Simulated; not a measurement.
### A hypothetical structure for NaZrF3

The structure is cubic, space group Pm-3m (No. 221). Conventional cell: a = 4.366 Å, b = 4.366 Å, c = 4.366 Å, α = 90.00°, β = 90.00°, γ = 90.00°. Nearest to Zr lie 6 F at 2.18 Å. Nearest to Na lie 12 F at 3.09 Å. Nearest to F lie 2 Zr at 2.18 Å. Farther neighbours and most contacts between anions are not listed.

```xyz
5
Lattice="4.3664 0.0000 0.0000 0.0000 4.3664 0.0000 0.0000 0.0000 4.3664" Properties=species:S:1:pos:R:3 pbc="T T T"
Zr    2.1832    2.1832    2.1832
Na    0.0000    0.0000    0.0000
F     0.0000    2.1832    2.1832
F     2.1832    2.1832    0.0000
F     2.1832    0.0000    2.1832
```

```
method               : DFT, PBE, plane-wave PAW, files of the set soft_1, scalar-relativistic, no spin, cell and ions relaxed at zero pressure; PAW set soft_1 (and 1 further level or step)
program              : unnamed code
settings of one run  : cutoff 420 eV, 6×6×6 k-mesh, Fermi-Dirac occupations, smearing width 0.05 eV, PAW set soft 1
cost                 : 2 runs, 6.4 s in all on 4 threads of Arm Neoverse V2, shared host (the runs of this entry)
notes                : Bands cross the Fermi level, so it is a metal or semimetal at this level.
space group, relaxed : Pm-3m
conventional cell    : a = 4.366, b = 4.366, c = 4.366 Å; α = 90.0°, β = 90.0°, γ = 90.0°
volume per atom      : 16.65 Å³ (guess 15.06)
```

NaZrF3 relaxes to Pm-3m with a = 4.366, b = 4.366 and c = 4.366 Å. The guessed volume was 10 % too small.

[Logs are printed without paths, hosts, clocks, repeated set-up lines and the standing remarks that a program may print on its own settings, such as how far it seeks lower states.]

[Hosts, paths, dates, database ids (printed as entryN), source tags and the programs' standing remarks are cut or masked in the printed files.]
